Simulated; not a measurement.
# RhI3 monolayer in a perpendicular field, part 2 of 2

Aim: how the RhI3 monolayer screens a field along its normal, and what the field does to its bands. A positive field points along +c.

Plane-wave DFT, PBE-D3(BJ), built-in PAW (set soft_1); PAW set soft_1.

So far. Step 2 (Relaxing the slab): The lattice constant a goes from 6.976 to 6.780 Å.

## 3. Atoms held, field 0

A sawtooth potential applies the field, turning back in the middle of the vacuum. With the dipole correction the typed value is the field outside the slab. The induced dipole is small, so the SCF threshold is tight.

The cell differs from the one that the last finished run ended in (c 37.381 → 21.031 Å).

input.yaml reads:

```yaml
crystal:
  lattice:
    - [6.7797504674, 0.0, 0.0]
    - [-3.3898752337, 5.8714361361, 0.0]
    - [0.0, 0.0, 21.0305159902]
  atoms:
    - { symbol: I, position: [0.6478431108, 0.0, 0.4279495569] }
    - { symbol: I, position: [0.0, 0.6478431108, 0.4279495569] }
    - { symbol: I, position: [0.3521568892, 0.3521568892, 0.4279495569] }
    - { symbol: Rh, position: [0.3333333333, 0.6666666667, 0.5] }
    - { symbol: Rh, position: [0.6666666667, 0.3333333333, 0.5] }
    - { symbol: I, position: [0.3521568892, 0.0, 0.5720504431] }
    - { symbol: I, position: [0.0, 0.3521568892, 0.5720504431] }
    - { symbol: I, position: [0.6478431108, 0.6478431108, 0.5720504431] }
kpoints:
  mp_grid: { grid: [6, 6, 1] }
  band_path:
    path: [[0, 0, 0], [0.5, 0, 0], [0.33333333, 0.33333333, 0], [0, 0, 0]]
    npoints: 16
hamiltonian:
  xc: pbe
  dispersion: d3bj
  pseudopotentials: { kind: paw, paw: { folder: soft_1 } }
scf:
  occupations: { method: fermi_dirac, width: 0.02585 }
  convergence: { dr2_threshold: 1.0e-10 }
efield:
  axis: 3
  dipole_correction: true
  ramp_position: 0.97
  ramp_width: 0.06
  amplitude: 0
output:
  dos: { projected: true, e_range: [-6, 5] }
  write_potential: true
  write_density: true
  volumetric_format: npy
  elf: true
```

Run with:

```
dft run input.yaml --threads 4 --pin off --max-ram 6144MiB --backend cpu --events-out ev --progress --plain --runs-dir out
```

Numbers of over 12 decimals in the logs are rounded to 6 here.

Log:

```text
[...]
Crystal: 8 atoms, lattice volume = 837.159 Å³
Basis set: ecut = 420 eV, 16379 PW (Γ)
Bands: 82, of which v1, the nominal top of the filled ones, is band 68 counted from 1 (67 counted from 0)
Symmetry: 6 space group operations
k-points: 7 of 36 (time reversal used)
[...]
SCF iter   1: F=—  HF=-57888.881883 eV  |F-HF|=—  |Δ(HF+E_count)|=         —  Δρ=2.60e-2  dr2=3.00e0  ethr=2.21e-3  p=0.000 e·Å  D=3.01e-14 V/Å  ΔV_dip=-0.00 eV  dr2_dipole=2.56e-10  V_vac-E_F(+/−)=5.03/5.03 eV  ⟨swp⟩=2.3  Hψ=3474  notcnv=0
efield: sawtooth ramp at fractional position 0.9700 (set: `efield.ramp_position`, or a place that a band, a saddle search or an elastic batch's reference lends), width 0.0600; the density the first Hamiltonian is built on has a dipole p = 0.000 e·Å; the dipole correction subtracts the counter field D = 3.01e-14 V/Å, which shifts the + side's vacuum level by -0.00 eV against the − side's; the planar-averaged density in the ramp window peaks in size at 1.6e-5 e/Å³
[...]
SCF iter   2: F=—  HF=-57888.746343 eV  |F-HF|=—  |Δ(HF+E_count)|=   1.36e-1  Δρ=1.51e-2  dr2=3.16e0  ethr=2.21e-3  p=0.000 e·Å  D=3.03e-6 V/Å  ΔV_dip=-0.00 eV  dr2_dipole=6.66e-10  V_vac-E_F(+/−)=5.33/5.33 eV  ⟨swp⟩=3.6  Hψ=1414  notcnv=0  defer=6
[...]
SCF iter  13: F=-57888.304021 eV  HF=-57888.304021 eV  |F-HF|=2.91e-11  |Δ(HF+E_count)|=    0.00e0  Δρ=3.17e-8  dr2=9.30e-12  ethr=1.00e-12  p=-0.000 e·Å  D=-1.16e-8 V/Å  ΔV_dip=0.00 eV  dr2_dipole=2.26e-15  V_vac-E_F(+/−)=4.88/4.88 eV  ⟨swp⟩=15.4  Hψ=2318  notcnv=0
SCF 1 converged in 13 iterations: F = -57888.304021 eV  dr2 = 9.30e-12
[...]
NSCF: frozen V_eff on 49 k-points
efield: sawtooth ramp at fractional position 0.9700 (kept from the solve that this one continues, or follows in the run), width 0.0600; the density the first Hamiltonian is built on has a dipole p = -0.000 e·Å; the dipole correction subtracts the counter field D = -1.16e-8 V/Å, which shifts the + side's vacuum level by +0.00 eV against the − side's; the planar-averaged density in the ramp window peaks in size at 1.7e-5 e/Å³
WARN: The output density's exchange-correlation potential varies sharply where the density is thin. Do not read a vacuum level from v_tot or v_xc, or from such a field of the output density. On a cell that repeats whose density bears no net charge and no dipole along the vacuum's axis use v_es (v_loc + v_h of the components); under efield.dipole_correction with no amplitude use v_es + v_field, which holds any externa [...]
SCF converged after 13 iterations
Free energy (F): -57888.304021 eV
[...]
Internal energy: -57888.304021 eV  (E = F + TS)
E sigma→0 (E₀):  -57888.304021 eV
Fermi energy:    -0.722019 eV
Dipole field:    D = -0.000000 V/Å  (p = -0.000000 e·Å, saw-weighted, corrected)
Work function:   Φ+ = 4.8799 eV   Φ− = 4.8799 eV
Levels:          The Fermi level and band energies are counted from a zero that moves with the ramp; work functions are not
[...]
--- Band table (eV; the first three rows and the last of 7) ---
  k-point 0: bands = [... 64 lower, -1.9995, -1.9995, -1.4520, -1.4520, -0.0835, -0.0835, 0.5159, 0.5159, ... 10 higher]
  k-point 1: bands = [... 64 lower, -1.9352, -1.9096, -1.5406, -1.3953, -0.0728, -0.0357, 0.2670, 0.4467, ... 10 higher]
  k-point 2: bands = [... 64 lower, -1.9368, -1.8794, -1.6488, -1.3652, -0.0420, 0.0577, 0.1088, 0.2519, ... 10 higher]
  k-point 6: bands = [... 64 lower, -1.7472, -1.7472, -1.5368, -1.5368, -0.0129, 0.1535, 0.1535, 0.4431, ... 10 higher]
```

It took 53 s on 4 threads of Intel Xeon Platinum 8375C at 2.90GHz (Ice Lake), shared host; peak memory 2.8 GiB; 3.4 min of CPU time.

In the SCF lines HF is the Harris–Foulkes energy and dr2 the Hartree energy of the density residual, in eV; the loop may stop once dr2 is under the threshold and the program's other checks hold. Hψ counts applications of the Hamiltonian.

This step gave:

| Quantity | Value |
| --- | --- |
| gap on the k-mesh | 1.282 eV |
| dipole along the normal | -1.98e-7 e·Å |
| gap along the path | 1.280 eV |
| smallest direct gap along the path | 1.286 eV |
| ionisation energy, upper face | 5.522 eV |
| electron affinity, upper face | 4.241 eV |
| gap, the smaller of path and mesh | 1.280 eV |

Running mean over a fixed 2.8 Å (it still follows the layers) of the planar mean; the ramp of the sawtooth is left out. The electron's electrostatic potential energy less the Fermi level by z:

z (Å), electron's electrostatic potential energy less the Fermi level (eV) and a bar from the least value:
```
      3.0       4.88 ##############################
      3.5       4.88 ##############################
      4.0       4.88 ##############################
      4.5       4.88 ##############################
      5.0       4.88 ##############################
      5.5       4.86 ##############################
      6.0       4.81 ##############################
      6.5       4.59 #############################
      7.0       3.64 ##########################
      7.5       1.72 #####################
      8.0      -0.32 ###############
      8.5      -2.19 #########
      9.0      -3.80 #####
      9.5      -5.19 #
     10.0      -5.39 
     10.5      -5.41 
     11.0      -5.39 
     11.5      -5.23 #
     12.0      -3.90 ####
     12.5      -2.29 #########
     13.0      -0.45 ##############
     13.5       1.60 ####################
     14.0       3.54 ##########################
     14.5       4.57 #############################
     15.0       4.81 ##############################
     15.5       4.86 ##############################
     16.0       4.88 ##############################
     16.5       4.88 ##############################
     17.0       4.88 ##############################
     17.5       4.88 ##############################
     18.0       4.88 ##############################
```

The density of states has structure finer than the step of the table below, so its rows give means over 0.25 eV, whole bins alone (the curve runs from -6 to 2.63 eV). Peaks (eV: height): -4.620: 52.9, -4.260: 32.9, -1.590: 30.7, -1.290: 58.2, -0.650: 40.1, 0.730: 41.8, 0.890: 35.5.

The density of states by energy, zero at the Fermi level of the run, which the smearing sets inside the gap; means over each step:

```tsv
energy (eV)	density of states (states/eV a cell)
-5.75	0
-5.50	4.49
-5.25	2.79
-5.00	6.87
-4.75	12.3
-4.50	17.2
-4.25	14.3
-4.00	6.78
-3.75	4.66
-3.50	10.2
-3.25	7.58
-3.00	5.63
-2.75	9.06
-2.50	9.05
-2.25	11.2
-2.00	11.8
-1.75	6.41
-1.50	11.2
-1.25	16.1
-1.00	10.3
-0.75	11.6
-0.50	0.401
-0.25	0
0.00	0
0.25	0
0.50	0.125
0.75	20.5
1.00	11.0
1.25	1.80
1.50	0
```

Projected DOS per atom over height of the atomic layer and energy from the Fermi level. Layers: I3 Rh2 I3 from below.

Ten even steps from '0' (0.00 states/eV) to '9' (3.25 states/eV), each cell a mean:
```
000
000
000
010
494
010
000
000
232
494
363
252
363
232
141
242
121
474
595
222
111
000
```
Columns: height of the atomic layer (Å) from 9 to 12.0; rows upwards: energy from the Fermi level (eV) from -5.96 to 2.59.

Electronic bands along the path, in eV, zero at the Fermi level of the run, which the smearing sets inside the gap:

```tsv
point	band 65	band 66	band 67	band 68	band 69	band 70	band 71	band 72
Γ	-1.28	-1.28	-0.73	-0.73	0.64	0.64	1.24	1.24
halfway	-1.20	-1.16	-0.88	-0.65	0.66	0.74	0.85	1.08
M	-1.23	-1.05	-0.98	-0.67	0.74	0.76	0.81	0.99
halfway	-1.11	-0.99	-0.97	-0.70	0.73	0.81	0.86	1.06
K	-1.03	-1.03	-0.81	-0.81	0.71	0.88	0.88	1.17
halfway	-1.20	-1.10	-0.89	-0.64	0.64	0.78	0.78	1.11
Γ	-1.28	-1.28	-0.73	-0.73	0.64	0.64	1.24	1.24
```

Valence density in the ca plane at fractional y = 0.333, with atoms of I and Rh within 0.2 Å of it. It is the smooth field of the valence electrons, not physical close to the nuclei.

Values in e/Å³, 10 rows by 16 columns, each cell a mean:
```
 0  0  0  0  0  0  0  0  0  1  7  1  0  0  0  0
 0  0  0  0  0  0  0  0  0  1  1  0  0  0  0  0
 0  0  0  0  0  0  0  0  4  4  0  0  0  0  0  0
 0  0  0  0  0  0  0  0  6  6  0  0  0  0  0  0
 0  0  0  0  0  0  0  0  1  1  0  0  0  0  0  0
 0  0  0  0  0  0  1  4  1  0  0  0  0  0  0  0
 0  0  0  0  0  0  1 10  1  0  0  0  0  0  0  0
 0  0  0  0  0  0  0  2  0  0  0  0  0  0  0  0
 0  0  0  0  0  0  0  0  0  0  1  0  0  0  0  0
 0  0  0  0  0  0  0  0  0  1  8  1  0  0  0  0
```
Columns run along c (16.0 Å, from fractional 0.08 to 0.84 of the cell), rows up along a (6.8 Å). Atoms in or near the plane, at fractional coordinates: I at (0.43, 0.35), Rh at (0.50, 0.67), I at (0.57, 0.00).

Electrostatic potential energy in the ca plane at fractional y = 0.333, with atoms of I and Rh within 0.2 Å of it. With pseudopotentials it is smooth inside the atoms' cores, unlike the true potential.

Values in eV, 10 rows by 16 columns, each cell a mean:
```
  4   4   4   4   4   4   4   3   2 -16 -26 -15   4   4   4   4
  4   4   4   4   4   4   3   2  -3  -8 -15  -1   4   4   4   4
  4   4   4   4   4   4   4   1 -30 -30   0   3   4   4   4   4
  4   4   4   4   4   4   4   0 -34 -33   1   4   4   4   4   4
  4   4   4   4   4   4   2  -4 -15 -12   2   3   4   4   4   4
  4   4   4   4   4   4 -11 -32 -11   2   3   4   4   4   4   4
  4   4   4   4   4   3 -19 -16 -18   3   3   4   4   4   4   4
  4   4   4   4   4   4  -9 -30  -7   3   2   3   4   4   4   4
  4   4   4   4   4   4   2  -1   2  -2 -19  -3   4   4   4   4
  4   4   4   4   4   4   4   3   3 -17 -23 -16   3   4   4   4
```
Columns run along c (16.0 Å, from fractional 0.08 to 0.84 of the cell; values clipped at the 3rd and 97th percentile), rows up along a (6.8 Å). Atoms in or near the plane, at fractional coordinates: I at (0.43, 0.35), Rh at (0.50, 0.67), I at (0.57, 0.00).

ELF in the ca plane at fractional y = 0.333, with atoms of I and Rh within 0.2 Å of it. It is the smooth field of the valence electrons, not physical close to the nuclei.

Values, 10 rows by 16 columns, each cell a mean:
```
0.00 0.00 0.00 0.00 0.00 0.01 0.05 0.07 0.12 0.51 0.33 0.70 0.50 0.06 0.00 0.00
0.00 0.00 0.00 0.00 0.00 0.01 0.06 0.13 0.24 0.40 0.59 0.63 0.26 0.02 0.00 0.00
0.00 0.00 0.00 0.00 0.00 0.01 0.04 0.16 0.54 0.44 0.25 0.12 0.02 0.00 0.00 0.00
0.00 0.00 0.00 0.00 0.00 0.01 0.05 0.19 0.58 0.60 0.17 0.03 0.00 0.00 0.00 0.00
0.00 0.00 0.00 0.00 0.01 0.14 0.45 0.51 0.32 0.35 0.15 0.05 0.01 0.00 0.00 0.00
0.00 0.00 0.00 0.00 0.05 0.46 0.72 0.43 0.51 0.14 0.09 0.06 0.01 0.00 0.00 0.00
0.00 0.00 0.00 0.00 0.07 0.52 0.66 0.30 0.51 0.09 0.04 0.03 0.01 0.00 0.00 0.00
0.00 0.00 0.00 0.00 0.03 0.35 0.69 0.51 0.54 0.14 0.28 0.16 0.02 0.00 0.00 0.00
0.00 0.00 0.00 0.00 0.00 0.07 0.35 0.50 0.25 0.48 0.63 0.63 0.23 0.02 0.00 0.00
0.00 0.00 0.00 0.00 0.00 0.01 0.03 0.05 0.09 0.54 0.34 0.68 0.47 0.05 0.00 0.00
```
Columns run along c (16.0 Å, from fractional 0.08 to 0.84 of the cell), rows up along a (6.8 Å). Atoms in or near the plane, at fractional coordinates: I at (0.43, 0.35), Rh at (0.50, 0.67), I at (0.57, 0.00).

The gap is 1.28 eV, with the valence edge 5.52 eV and the conduction edge 4.24 eV under the upper vacuum level. Spin-orbit coupling, left out in this run, matters for the bands of elements this heavy.

## 4. Single point, field 0.1 V/Å

Changes to input.yaml since step 3:

```diff
@@ -29,7 +29,6 @@
   dipole_correction: true
-  ramp_position: 0.97
-  ramp_width: 0.06
-  amplitude: 0
+  ramp_position: 0.9567
+  ramp_width: 0.0865
+  amplitude: 0.1
 output:
-  dos: { projected: true, e_range: [-6, 5] }
   write_potential: true
@@ -37,2 +36 @@
   volumetric_format: npy
-  elf: true
```

Log:

```text
[...]
Crystal: 8 atoms, lattice volume = 837.159 Å³
Basis set: ecut = 420 eV, 16379 PW (Γ)
Bands: 82, of which v1, the nominal top of the filled ones, is band 68 counted from 1 (67 counted from 0)
Symmetry: 6 space group operations
k-points: 7 of 36 (time reversal used)
[...]
k-point 0: bands = [... 64 lower, -2.0000, -2.0000, -1.4524, -1.4524, -0.0839, -0.0839, 0.5154, 0.5154, ... 10 higher]
  k-point 1: bands = [... 64 lower, -1.9356, -1.9101, -1.5409, -1.3956, -0.0733, -0.0362, 0.2665, 0.4462, ... 10 higher]
  k-point 2: bands = [... 64 lower, -1.9374, -1.8801, -1.6490, -1.3655, -0.0425, 0.0573, 0.1083, 0.2514, ... 10 higher]
  k-point 6: bands = [... 64 lower, -1.7480, -1.7480, -1.5369, -1.5369, -0.0134, 0.1530, 0.1530, 0.4426, ... 10 higher]
[key lines of the parts left out:]
SCF converged after 13 iterations
Free energy (F): -57888.309942 eV
Fermi energy:    -0.722423 eV
Dipole field:    D = 0.025599 V/Å  (p = 0.118433 e·Å, saw-weighted, corrected)
```

The job ended after 51 s (4 threads; peak memory 2.6 GiB).

The dipole is 0.118 e·Å, and the gap 1.280 eV.

## 5. Single point, field -0.1 V/Å

Changes to input.yaml since step 4:

```diff
@@ -31,3 +31,3 @@
   ramp_width: 0.0865
-  amplitude: 0.1
+  amplitude: -0.1
 output:
```

Log:

```text
[...]
Crystal: 8 atoms, lattice volume = 837.159 Å³
Basis set: ecut = 420 eV, 16379 PW (Γ)
Bands: 82, of which v1, the nominal top of the filled ones, is band 68 counted from 1 (67 counted from 0)
Symmetry: 6 space group operations
k-points: 7 of 36 (time reversal used)
[...]
k-point 0: bands = [... 64 lower, -2.0001, -2.0001, -1.4526, -1.4526, -0.0841, -0.0841, 0.5153, 0.5153, ... 10 higher]
  k-point 1: bands = [... 64 lower, -1.9358, -1.9103, -1.5411, -1.3958, -0.0735, -0.0364, 0.2664, 0.4461, ... 10 higher]
  k-point 2: bands = [... 64 lower, -1.9375, -1.8802, -1.6492, -1.3657, -0.0427, 0.0571, 0.1082, 0.2512, ... 10 higher]
  k-point 6: bands = [... 64 lower, -1.7481, -1.7481, -1.5370, -1.5370, -0.0136, 0.1528, 0.1528, 0.4425, ... 10 higher]
[key lines of the parts left out:]
SCF converged after 14 iterations
Free energy (F): -57888.309942 eV
Fermi energy:    -0.722580 eV
Dipole field:    D = -0.025598 V/Å  (p = -0.118428 e·Å, saw-weighted, corrected)
```

Run time: 50 s. Hardware: 4 threads; peak memory 2.6 GiB.

The dipole is -0.118 e·Å, and the gap 1.280 eV.

## 6. Response, atoms held

This step: plane-wave DFT, PBE-D3(BJ), built-in PAW (set soft_1); response to a field along the normal, atoms held; PAW set soft_1.

The dipoles give the slope, and the difference of two potentials shows where the field is screened.

Numbers from this step:

```
equivalent conductor thickness p/(ε₀AE) : 5.384 Å
distance between the outer atoms        : 3.031 Å
```

The dipole of the cell by applied field:

```tsv
applied field (V/Å)	dipole of the cell (e·Å)
-0.1000	-0.118
0.0000	-2.0e-7
0.1000	0.118
```

Local field over the applied field, running mean. From the potentials at -0.1 and 0.1 V/Å; running mean over 2.5 Å. Table of local field over applied field by z:

```tsv
z (Å)	local field over applied field
4.09	0.999
4.38	0.998
4.82	0.995
5.11	0.992
5.55	0.980
5.84	0.964
6.13	0.938
6.57	0.869
6.86	0.798
7.16	0.712
7.59	0.566
7.89	0.463
8.32	0.312
8.62	0.224
8.91	0.155
9.35	0.0923
9.64	0.0725
9.93	0.0604
10.37	0.0504
10.66	0.0504
11.10	0.0604
11.39	0.0725
11.68	0.0923
12.12	0.155
12.41	0.224
12.71	0.312
13.14	0.463
13.44	0.566
13.87	0.712
14.17	0.798
14.46	0.869
14.90	0.938
15.19	0.964
15.48	0.980
15.92	0.992
16.21	0.995
16.65	0.998
16.94	0.999
```

Electrons, planar mean, per unit field. The induced electron density by z:

```tsv
z (Å)	induced electron density (e/Å³ per V/Å)
4.5	9.7e-6
5.0	2.9e-5
5.5	8.6e-5
6.0	2.4e-4
6.5	6.2e-4
7.0	0.00146
7.5	0.00281
8.0	0.00314
8.5	0.00140
9.0	1.0e-3
9.5	-1.7e-6
10.0	-7.7e-4
10.5	-1.0e-5
11.0	7.6e-4
11.5	5.4e-5
12.0	-9.4e-4
12.5	-0.00137
13.0	-0.00309
13.5	-0.00289
14.0	-0.00154
14.5	-6.5e-4
15.0	-2.5e-4
15.5	-9.2e-5
16.0	-3.2e-5
16.5	-1.0e-5
```

The smaller of the gaps on the path and on the k-mesh, counted as 0 under 0.03 eV. The gap stays at 1.28 eV for applied field from -0.1 to 0.1 V/Å.

By hand: between -0.1 and 0.1 V/Å the dipole changes by 0.2369 e·Å, a slope of 1.184 e·Å²/V. A perfect conductor of thickness t has p = ε₀AEt, so t = 180.95 × 1.184 / 39.807 = 5.38 Å (e/ε₀ = 180.95 V·Å, A in Å²).

The induced dipole is that of a conductor 5.38 Å thick.

## 7. Outcome

- gap without field: 1.28 eV
- ionisation energy, upper face: 5.52 eV
- electron affinity, upper face: 4.24 eV
- equivalent conductor thickness, atoms held: 5.38 Å

The induced dipole equals that of a perfect conductor 5.38 Å thick, while the outer atoms lie 3.03 Å apart; an out-of-plane ε follows only once a thickness t is chosen, by 1 − 1/ε = 5.38 Å / t. The gap stays within 0.01 eV of 1.28 eV over the fields run, up to 0.1 V/Å in size. Semilocal functionals give gaps that are too small, and excitons are not included. Spin-orbit coupling is left out, which matters for the bands of elements this heavy.

[Logs are printed without paths, hosts, clocks, repeated set-up lines and the standing remarks that a program may print on its own settings, such as how far it seeks lower states.]

[Hosts, paths, dates, database ids (printed as entryN), source tags and the programs' standing remarks are cut or masked in the printed files.]

[Maps of the electrostatic potential energy from the program leave out the sawtooth potential of an applied field or a dipole correction, so their vacuum need not be flat; planar profiles and work functions include it.]

[The density of states shown here was stored with 400 of the rows of the run's finer table, so its peaks can read low, often by over a quarter, or be missed, and its means over a window can be off by a tenth or more.]
